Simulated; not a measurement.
# Stack of 1T-MgBr2 under 1T-SnSSe, shifted by a third of the diagonal in a perpendicular field

What dipole does a perpendicular field induce in the stack of 1T-MgBr2 under 1T-SnSSe, shifted by a third of the diagonal, and does the gap follow? A positive field points along +c.

Program: an electronic-structure code. Level of theory: plane-wave DFT, PBE-D3(BJ), built-in PAW. Results are calculated unless marked as measured.

### 1. The starting structure

The cell holds 6 atoms: 2 Br, 1 Mg, 1 Se, 1 Sn and 1 S. Cell: a = 3.833 Å, b = 3.833 Å, c = 46.374 Å, α = 90.0°, β = 90.0°, γ = 120.0°. Regions: layer 1: 1T-MgBr2, 3 atoms (2 Br and 1 Mg); layer 2: 1T-SnSSe, 3 atoms (1 Se, 1 Sn and 1 S). Vacuum lies along c.

### 2. Relaxing the slab

The starting cell is a guess, so the in-plane lattice and the atoms are relaxed first, with the slab cut off from its images along the normal.

input.yaml

```yaml
crystal:
  lattice:
    - [3.8325, 0.0, 0.0]
    - [-1.91625, 3.31904236, 0.0]
    - [0.0, 0.0, 46.3740833851]
  atoms:
    - { symbol: Br, position: [0.6666666667, 0.3333333333, 0.4172589211] }
    - { symbol: Mg, position: [0.0, 0.0, 0.4439571562] }
    - { symbol: Br, position: [0.3333333333, 0.6666666667, 0.4706553913] }
    - { symbol: Se, position: [0.0, 0.0, 0.5385812622] }
    - { symbol: Sn, position: [0.3333333333, 0.6666666667, 0.5634538579] }
    - { symbol: S, position: [0.6666666667, 0.3333333333, 0.5827410789] }
  periodic: [true, true, false]
kpoints:
  mp_grid: { grid: [12, 12, 1] }
hamiltonian:
  xc: pbe
  dispersion: d3bj
scf:
  occupations: { method: fermi_dirac, width: 0.05 }
  convergence: { dr2_threshold: 1.0e-09 }
relax:
  f_tol: 0.004
  max_steps: 90
  cell: {}
output:
  write_potential: true
  write_density: true
  volumetric_format: npy
```

Run with:

```console
> dft run input.yaml --threads 2 --pin off --max-ram 3072MiB --backend cpu --events-out ev --progress --plain --runs-dir out
```

Numbers of over 12 decimals in the logs are rounded to 6 here.

The program printed:

```text
Warning: relax.cell: scf.convergence.dr2_threshold = 1e-9 eV is looser than the 1.92077923103e-10 eV advised for a relaxation that steers and ends on the stress (1e-10 eV for each atom of the cell: 6, times the square of relax.cell.stress_2d_tol = 0.05 N/m over 17.7 Å (the atoms' height at the walk's start and 5 Å past either face), 2.829e-2 GPa, over a crystal's default 0.05). What an SCF threshold leaves in a stress goes as its square root, and in the free energy as the threshold itself, and one threshold admits the most on a small cell: [figures from the program's tests cut] Set scf.convergence.dr2_threshold to 1.92077923103e-10 eV or tighter. [rest of the remark cut]
Engine: dft, x86_64-unknown-linux-gnu
Pseudopotentials: kind: paw
Pseudopotential: Br, paw, valence charge 7, recommended cutoff 420 eV (normal), Br.paw
Pseudopotential: Mg, paw, valence charge 10, recommended cutoff 420 eV (normal), Mg.paw
Pseudopotential: Se, paw, valence charge 16, recommended cutoff 420 eV (normal), Se.paw
Pseudopotential: Sn, paw, valence charge 14, recommended cutoff 420 eV (normal), Sn.paw
Pseudopotential: S, paw, valence charge 6, recommended cutoff 420 eV (normal), S.paw
Functional definition: PBE
  parameter kappa = 0.804
  parameter beta = 0.066725
  exchange = pbe_x(kappa = kappa, mu = beta*pi^2/3)
  correlation = pbe_c(beta = beta)
Crystal: 6 atoms, lattice volume = 589.889 Å³
Basis set: ecut = 420 eV, 11507 PW (Γ), exchange–correlation on 54×54×640 points (8 copies of the dense FFT grid, shifted against one another)
Bands: 36, of which v1, the nominal top of the filled ones, is band 30 counted from 1 (29 counted from 0)
Symmetry: 6 space group operations
Space group: P3m1 (ITA 156), of the structure as read, at distance tolerance 8.4e-5 Å
k-points: 19 of 144 (time reversal used)
Non-local potential: Br, projectors of the file, l = 0: 2, l = 1: 2, l = 2: 2
Non-local potential: Mg, projectors of the file, l = 0: 3, l = 1: 2, l = 2: 1
Non-local potential: Se, projectors of the file, l = 0: 2, l = 1: 2, l = 2: 3, l = 3: 1
Non-local potential: Sn, projectors of the file, l = 0: 2, l = 1: 2, l = 2: 2, l = 3: 2
Non-local potential: S, projectors of the file, l = 0: 2, l = 1: 2, l = 2: 2
PAW form: soft (Blöchl's): semilocal exchange-correlation on the pseudo side does not see the compensation charge
PAW one-centre angular grid: Br, 110 points (default); XC on 64 Gauss nodes
PAW one-centre angular grid: Mg, 110 points (default); XC on 64 Gauss nodes
PAW one-centre angular grid: Se, 590 points (default); XC on 64 Gauss nodes
PAW one-centre angular grid: Sn, 590 points (default); XC on 64 Gauss nodes
PAW one-centre angular grid: S, 110 points (default); XC on 64 Gauss nodes
Initial density: superposition of atomic densities (neutral atoms: chi_scale 0, normalization atom), corrected by the library's trained network
Initial wavefunctions: pseudopotential atomic-orbital guess
Functional: x = pbe(κ = 0.804, μ = 0.219515), c = pbe(β = 0.066725)
SCF iter   1: F=—  HF=-19889.770827 eV  |F-HF|=—  |Δ(HF+E_count)|=         —  Δρ=1.55e-3  dr2=4.28e-2  ethr=1.77e-3  ⟨swp⟩=18.8  Hψ=5439  notcnv=0  defer=8
preconditioner: auto → Resta (q_TF=auto, 1.864 Å⁻¹)  ε∞=1.6  [insulator: Δε(μ)=1.131 eV  Ē_g=10.887 eV  σ=0.050 eV  W_gap=1.00  n_scr=26 (ndim 8)  ℏωp=8.6 eV  f_vac=0.754  D(μ)=0.00/eV (n_scr^D=0)  ε∞_Penn≈1.6  vacuum switching on, ρ_ref=8.6e-3 e/Å³]
SCF iter   2: F=—  HF=-19889.765271 eV  |F-HF|=—  |Δ(HF+E_count)|=   5.56e-3  Δρ=7.27e-4  dr2=1.50e-2  ethr=7.14e-5  ⟨swp⟩=4.6  Hψ=1809  notcnv=0  defer=27
SCF iter   3: F=—  HF=-19889.763663 eV  |F-HF|=—  |Δ(HF+E_count)|=   1.61e-3  Δρ=3.91e-4  dr2=3.87e-3  ethr=2.50e-5  ⟨swp⟩=3.4  Hψ=1197  notcnv=0  defer=27
SCF iter   4: F=—  HF=-19889.763362 eV  |F-HF|=—  |Δ(HF+E_count)|=   3.01e-4  Δρ=1.79e-4  dr2=2.62e-4  ethr=6.45e-6  ⟨swp⟩=2.9  Hψ=985  notcnv=0  defer=27
SCF iter   5: F=—  HF=-19889.763527 eV  |F-HF|=—  |Δ(HF+E_count)|=   1.65e-4  Δρ=8.24e-5  dr2=3.72e-5  ethr=4.36e-7  ⟨swp⟩=3.3  Hψ=1326  notcnv=0  defer=27
SCF iter   6: F=—  HF=-19889.763530 eV  |F-HF|=—  |Δ(HF+E_count)|=   2.71e-6  Δρ=2.48e-5  dr2=2.50e-6  ethr=6.21e-8  ⟨swp⟩=3.8  Hψ=1510  notcnv=0  defer=27
SCF iter   7: F=—  HF=-19889.763592 eV  |F-HF|=—  |Δ(HF+E_count)|=   6.22e-5  Δρ=4.75e-6  dr2=1.71e-7  ethr=4.16e-9  ⟨swp⟩=2.9  Hψ=1250  notcnv=0  defer=27
SCF iter   8: F=—  HF=-19889.763592 eV  |F-HF|=—  |Δ(HF+E_count)|=   8.53e-8  Δρ=1.47e-6  dr2=9.32e-9  ethr=2.86e-10  ⟨swp⟩=3.1  Hψ=1369  notcnv=0  defer=27
SCF iter   9: F=—  HF=-19889.763592 eV  |F-HF|=—  |Δ(HF+E_count)|=   2.56e-8  Δρ=4.37e-7  dr2=1.01e-9  ethr=1.55e-11  ⟨swp⟩=3.1  Hψ=1452  notcnv=0  defer=27
SCF iter  10: F=-19889.763592 eV  HF=-19889.763592 eV  |F-HF|=8.00e-11  |Δ(HF+E_count)|=   4.29e-9  Δρ=1.27e-7  dr2=1.06e-10  ethr=1.67e-12  ⟨swp⟩=12.4  Hψ=5341  notcnv=0
SCF 1 converged in 10 iterations: F = -19889.763592 eV  dr2 = 1.06e-10
  greatest PAW one-centre occupation: 1.000 electrons in one spin orbital (limit 2), on the Mg atom at site 1 (counted from 0), in its partial waves of l = 0
relax step   1: F+E_penalty+E_count = -19889.76359221 eV  Δ(F+E_penalty+E_count) = +0.000e0 eV  max|allowed force component| = 4.555e0 eV/Å  Δτ_max = 0.0000 Å  P = +19.512 N/m  Ω = 589.889 Å³  fix = [c, alpha, beta]  reactions: c +0.000 N/m  (10 SCF iters, accepted)
Crystal: 6 atoms, lattice volume = 599.356 Å³
Basis set: ecut = 420 eV, 11819 PW (Γ), exchange–correlation on 54×54×640 points (8 copies of the dense FFT grid, shifted against one another)
Initial density: handed on by an earlier stage of this run
Initial wavefunctions: those handed on with the density
iter 1 solved again at ethr=1.81e-4 eV; its pass at ethr=3.10e-3 eV (dr2=1.09e-1 eV) is discarded
SCF iter   1: F=—  HF=-19891.548516 eV  |F-HF|=—  |Δ(HF+E_count)|=         —  Δρ=3.72e-3  dr2=1.07e-1  ethr=1.81e-4  ⟨swp⟩=4.4  Hψ=5270  notcnv=0
preconditioner: auto → Resta (q_TF=auto, 1.859 Å⁻¹)  ε∞=1.7  [insulator: Δε(μ)=1.415 eV  Ē_g=10.514 eV  σ=0.050 eV  W_gap=1.00  n_scr=26 (ndim 8)  ℏωp=8.6 eV  f_vac=0.750  D(μ)=0.00/eV (n_scr^D=0)  ε∞_Penn≈1.7  vacuum switching on, ρ_ref=8.0e-3 e/Å³]
SCF iter   2: F=—  HF=-19891.524952 eV  |F-HF|=—  |Δ(HF+E_count)|=   2.36e-2  Δρ=1.78e-3  dr2=1.84e-2  ethr=1.78e-4  ⟨swp⟩=4.2  Hψ=1260  notcnv=0
SCF iter   3: F=—  HF=-19891.524910 eV  |F-HF|=—  |Δ(HF+E_count)|=   4.20e-5  Δρ=9.82e-4  dr2=2.13e-2  ethr=3.07e-5  ⟨swp⟩=4.0  Hψ=1475  notcnv=0  defer=21
[...]
relax step   5: F+E_penalty+E_count = -19892.51215306 eV  Δ(F+E_penalty+E_count) = -9.194e-2 eV  max|allowed force component| = 1.103e-1 eV/Å  Δτ_max = 0.1903 Å  P = -1.108 N/m  Ω = 588.061 Å³  energy of the carried Pulay correction = +1.132e-4 eV  fix = [c, alpha, beta]  reactions: c -0.000 N/m  (11 SCF iters, accepted)
relax step   6: F+E_penalty+E_count = -19892.53339468 eV  Δ(F+E_penalty+E_count) = -2.124e-2 eV  max|allowed force component| = 2.960e-1 eV/Å  Δτ_max = 0.1778 Å  P = -0.191 N/m  Ω = 568.863 Å³  energy of the carried Pulay correction = +1.324e-3 eV  fix = [c, alpha, beta]  reactions: c -0.000 N/m  (11 SCF iters, accepted)
relax step   7: F+E_penalty+E_count = -19892.54312552 eV  Δ(F+E_penalty+E_count) = -9.731e-3 eV  max|allowed force component| = 2.952e-1 eV/Å  Δτ_max = 0.1797 Å  P = +0.442 N/m  Ω = 570.092 Å³  energy of the carried Pulay correction = +1.245e-3 eV  fix = [c, alpha, beta]  reactions: c +0.000 N/m  (11 SCF iters, accepted)
relax step   8: F+E_penalty+E_count = -19892.55029097 eV  Δ(F+E_penalty+E_count) = -7.165e-3 eV  max|allowed force component| = 5.207e-2 eV/Å  Δτ_max = 0.0709 Å  P = +0.029 N/m  Ω = 571.744 Å³  energy of the carried Pulay correction = +1.140e-3 eV  fix = [c, alpha, beta]  reactions: c +0.000 N/m  (10 SCF iters, accepted)
relax step   9: F+E_penalty+E_count = -19892.55050391 eV  Δ(F+E_penalty+E_count) = -2.129e-4 eV  max|allowed force component| = 1.252e-2 eV/Å  Δτ_max = 0.0116 Å  P = +0.000 N/m  Ω = 571.969 Å³  energy of the carried Pulay correction = +1.125e-3 eV  fix = [c, alpha, beta]  reactions: c +0.000 N/m  (8 SCF iters, accepted)
relax step  10: F+E_penalty+E_count = -19892.55051436 eV  Δ(F+E_penalty+E_count) = -1.045e-5 eV  max|allowed force component| = 5.121e-3 eV/Å  Δτ_max = 0.0035 Å  P = -0.010 N/m  Ω = 572.055 Å³  energy of the carried Pulay correction = +1.120e-3 eV  fix = [c, alpha, beta]  reactions: c -0.000 N/m  (7 SCF iters, accepted)
relax step  11: F+E_penalty+E_count = -19892.55052110 eV  Δ(F+E_penalty+E_count) = -6.739e-6 eV  max|allowed force component| = 8.138e-4 eV/Å  Δτ_max = 0.0014 Å  P = +0.002 N/m  Ω = 571.992 Å³  energy of the carried Pulay correction = +1.124e-3 eV  fix = [c, alpha, beta]  reactions: c +0.000 N/m  (6 SCF iters, accepted)
Initial wavefunctions: pseudopotential atomic-orbital guess (no wavefunctions were taken with the density)
iter 1 solved again at ethr=7.72e-7 eV; its pass at ethr=3.10e-3 eV (dr2=4.63e-4 eV) is discarded
SCF iter   1: F=—  HF=-19892.549794 eV  |F-HF|=—  |Δ(HF+E_count)|=         —  Δρ=1.22e-5  dr2=1.29e-7  ethr=7.72e-7  ⟨swp⟩=5.3  Hψ=7904  notcnv=0
eigensolver tolerance schedule: the retry pair's looser diagonalisation over-reported the residual by 3581.82 of it (diagonalisation noise at 8.25 of the residual, at the tolerance the schedule requests for it); recorded, not acted on — ethr = c·dr2/N_el stays at c = 1.0e-1
SCF iter   2: F=—  HF=-19892.549861 eV  |F-HF|=—  |Δ(HF+E_count)|=   6.71e-5  Δρ=6.10e-6  dr2=3.85e-8  ethr=2.15e-10  ⟨swp⟩=5.2  Hψ=2388  notcnv=0
SCF iter   3: F=—  HF=-19892.549861 eV  |F-HF|=—  |Δ(HF+E_count)|=   1.21e-7  Δρ=1.87e-6  dr2=4.61e-8  ethr=6.41e-11  ⟨swp⟩=3.2  Hψ=1333  notcnv=0
SCF iter   4: F=—  HF=-19892.549861 eV  |F-HF|=—  |Δ(HF+E_count)|=   5.61e-9  Δρ=1.12e-6  dr2=3.92e-8  ethr=6.41e-11  ⟨swp⟩=2.0  Hψ=804  notcnv=0
SCF iter   5: F=—  HF=-19892.549861 eV  |F-HF|=—  |Δ(HF+E_count)|=   1.64e-9  Δρ=4.93e-7  dr2=4.87e-9  ethr=6.41e-11  ⟨swp⟩=1.6  Hψ=700  notcnv=0
SCF iter   6: F=-19892.549861 eV  HF=-19892.549861 eV  |F-HF|=1.35e-10  |Δ(HF+E_count)|=  4.40e-10  Δρ=1.29e-7  dr2=1.33e-10  ethr=1.67e-12  ⟨swp⟩=13.4  Hψ=5610  notcnv=0
SCF 12 converged in 6 iterations: F = -19892.549861 eV  dr2 = 1.33e-10
relax step  12: F+E_penalty+E_count = -19892.54986143 eV  Δ(F+E_penalty+E_count) = +6.597e-4 eV  max|allowed force component| = 1.130e-3 eV/Å  Δτ_max = 0.0000 Å  P = -0.017 N/m  Ω = 571.992 Å³  fix = [c, alpha, beta]  reactions: c -0.000 N/m  stress off target by 1.66e-2 N/m on what of the cell is left free  SCF on the basis re-selected at this cell (its energy is not comparable with the rows above)  (6 SCF iters)
basis re-selected at this cell: Δ(F+E_penalty+E_count) = +6.597e-4 eV, ΔP = -0.019 N/m vs the last step (what re-selecting the basis moved, of the pressure what is left beyond the Pulay correction that the steps carried, after the strain that the cell walked since its last selection, with what the two solves' SCF thresholds leave and, on support functions, any second-order correction that the steps lacked; it is no m [...]
WARN: The output density's exchange-correlation potential varies sharply where the density is thin. Do not read a vacuum level from v_tot or v_xc, or from such a field of the output density. On a cell that repeats whose density bears no net charge and no dipole along the vacuum's axis use v_es (v_loc + v_h of the components); under efield.dipole_correction with no amplitude use v_es + v_field, which holds any externa [...]
SCF converged after 6 iterations
Free energy (F): -19892.549861 eV
Harris-Foulkes:  -19892.549861 eV  (|F-HF|=1.35e-10)
Internal energy: -19892.549857 eV  (E = F + TS)
E sigma→0 (E₀):  -19892.549859 eV
Entropy (-TS):   -0.000004 eV (-0.001 meV/atom)
Fermi energy:    -5.688874 eV
--- Per-component energies (eV) ---
  E_band       = -1623.093674
  E_kinetic    = 756.274840
  E_local      = -217260.842242  (includes V_loc(G=0)·N_el)
  E_nonlocal   = -361.674197
  E_hartree    = 107985.131961
  E_xc         = -1140.848792
  E_vxc        = -525.305552  (∫ρ·V_xc dr)
  E_paw        = -11439.504113  (= ΣΔE_a)
  E_vpaw       = -201.810079  (= ΣTr[D̂ρ^β])
  E_aug_tail   = -0.000599  (compensation charges beyond the density's cutoff)
  E_ewald      = 101570.454336
  E_disp       = -1.541049  (pairwise vdW)
  E_smearing   = -0.000004  (= −TS)
  E_closure    = -0.000000  (closes the sum)
  Σ components = -19892.549861   (vs F -19892.549861, Δ=0.00e0)
--- Forces (eV/Å), atoms counted from 1 ---
  atom   1  Br     0.00000000     0.00000000     0.00014240
  atom   2  Mg     0.00000000     0.00000000     0.00014380
  atom   3  Br    -0.00000000    -0.00000000    -0.00006157
  atom   4  Se     0.00000000     0.00000000    -0.00112955
  atom   5  Sn    -0.00000000     0.00000000     0.00007768
  atom   6  S     -0.00000000    -0.00000000     0.00082800
  max |Σ_I F_I| component: 7.60e-7 eV/Å
--- 2D stress c σ (N/m, compression-positive) ---
       -0.016596       0.000000      -0.000000
        0.000000      -0.016596       0.000000
       -0.000000       0.000000      -0.000000
  P = ½ c Tr σ = -0.0166 N/m
--- Band table (eV; the first three rows and the last of 19) ---
  k-point 0: bands = [... 26 lower, -7.0976, -7.0976, -6.2137, -6.2137, -4.4420, -2.9189, -2.3427, -1.3831, ... 2 higher]
  k-point 1: bands = [... 26 lower, -7.2517, -7.0764, -6.6207, -6.2178, -4.1199, -2.4986, -2.1160, -1.4558, ... 2 higher]
  k-point 2: bands = [... 26 lower, -7.5747, -7.4031, -6.9700, -6.2690, -3.8715, -2.1289, -1.5873, -0.9864, ... 2 higher]
  k-point 18: bands = [... 26 lower, -8.2776, -8.2606, -7.1293, -6.9991, -4.1216, -1.2007, -0.8377, -0.4783, ... 2 higher]
  the weakly bound empty levels are not read free of the cell's end (no_gap_told)
--- Relaxed structure (11 steps of the walk, 11 accepted, 1 SCFs on fresh bases) ---
  F+E_penalty+E_count = -19892.54986143 eV   max|allowed force component| = 1.130e-3 eV/Å   (the final SCF, on the basis selected at the relaxed cell)
  cell:  # Å, volume = 571.9919 Å³
    - [3.773914, 0, 0]
    - [-1.886957, 3.268305, 0]
    - [0, 0, 46.3740833851]
  atoms:
    - { symbol: Br, position: [0.666667, 0.333333, 0.401605] }
    - { symbol: Mg, position: [-2.0791806650754633e-17, 0, 0.434671] }
    - { symbol: Br, position: [0.333333, 0.666667, 0.467626] }
    - { symbol: Se, position: [-2.7391703346280584e-18, 0, 0.537358] }
    - { symbol: Sn, position: [0.333333, 0.666667, 0.572034] }
    - { symbol: S, position: [0.666667, 0.333333, 0.603353] }
```

The job ended after 6.4 min (2 threads of Intel Xeon at 2.70GHz, shared host; peak memory 0.97 GiB; 12 min of CPU time).

Relaxation path:

| step | energy less that of the first step (eV) | largest force component (eV/Å) | volume (Å³) |
| --- | --- | --- | --- |
| 1 | 0.0000 | 4.5546 | 589.89 |
| 2 | -1.7590 | 2.8825 | 599.36 |
| 3 | -2.4496 | 1.2896 | 599.12 |
| 4 | -2.6566 | 0.2581 | 594.13 |
| 5 | -2.7486 | 0.1103 | 588.06 |
| 6 | -2.7698 | 0.2960 | 568.86 |
| 7 | -2.7795 | 0.2952 | 570.09 |
| 8 | -2.7867 | 0.0521 | 571.74 |
| 9 | -2.7869 | 0.0125 | 571.97 |
| 10 | -2.7869 | 0.0051 | 572.05 |
| 11 | -2.7869 | 0.0008 | 571.99 |
| 12* | -2.7863 | 0.0011 | 571.99 |

Relaxation steps marked * repeat the geometry before them on a plane-wave basis chosen anew for their cell, so energy and pressure can jump there.

Forces are held to the 6 operations that the run works with; a distortion that breaks them can't arise in this run.

| cell as run | before | after | change |
| --- | --- | --- | --- |
| a (Å) | 3.833 | 3.774 | -1.5 % |
| b (Å) | 3.833 | 3.774 | -1.5 % |

The atoms that moved most (Å, along periodic axes as changes of fractional coordinates times the final cell, across vacuum about the mean position):

| atom | dx | dy | dz | length |
| --- | --- | --- | --- | --- |
| S6 | 0.000 | 0.000 | 0.956 | 0.956 |
| Br1 | 0.000 | 0.000 | -0.726 | 0.726 |
| Mg2 | 0.000 | 0.000 | -0.431 | 0.431 |
| Sn5 | 0.000 | 0.000 | 0.398 | 0.398 |
| Br3 | 0.000 | 0.000 | -0.140 | 0.140 |
| Se4 | 0.000 | 0.000 | -0.057 | 0.057 |

Final coordinates:

```xyz
6
Lattice="3.7739 0.0000 0.0000 -1.8870 3.2683 0.0000 0.0000 0.0000 46.3741" Properties=species:S:1:pos:R:3
Br    1.8870    1.0894   18.6241
Mg    0.0000    0.0000   20.1575
Br    0.0000    2.1789   21.6857
Se    0.0000    0.0000   24.9195
Sn    0.0000    2.1789   26.5276
S     1.8870    1.0894   27.9799
```

The lattice constant a goes from 3.833 to 3.774 Å.

[end of part 1 of 2]

[Logs are printed without paths, hosts, clocks, repeated set-up lines and the standing remarks that a program may print on its own settings, such as how far it seeks lower states.]

[Hosts, paths, dates, database ids (printed as entryN), source tags and the programs' standing remarks are cut or masked in the printed files.]

[Maps of the electrostatic potential energy from the program leave out the sawtooth potential of an applied field or a dipole correction, so their vacuum need not be flat; planar profiles and work functions include it.]
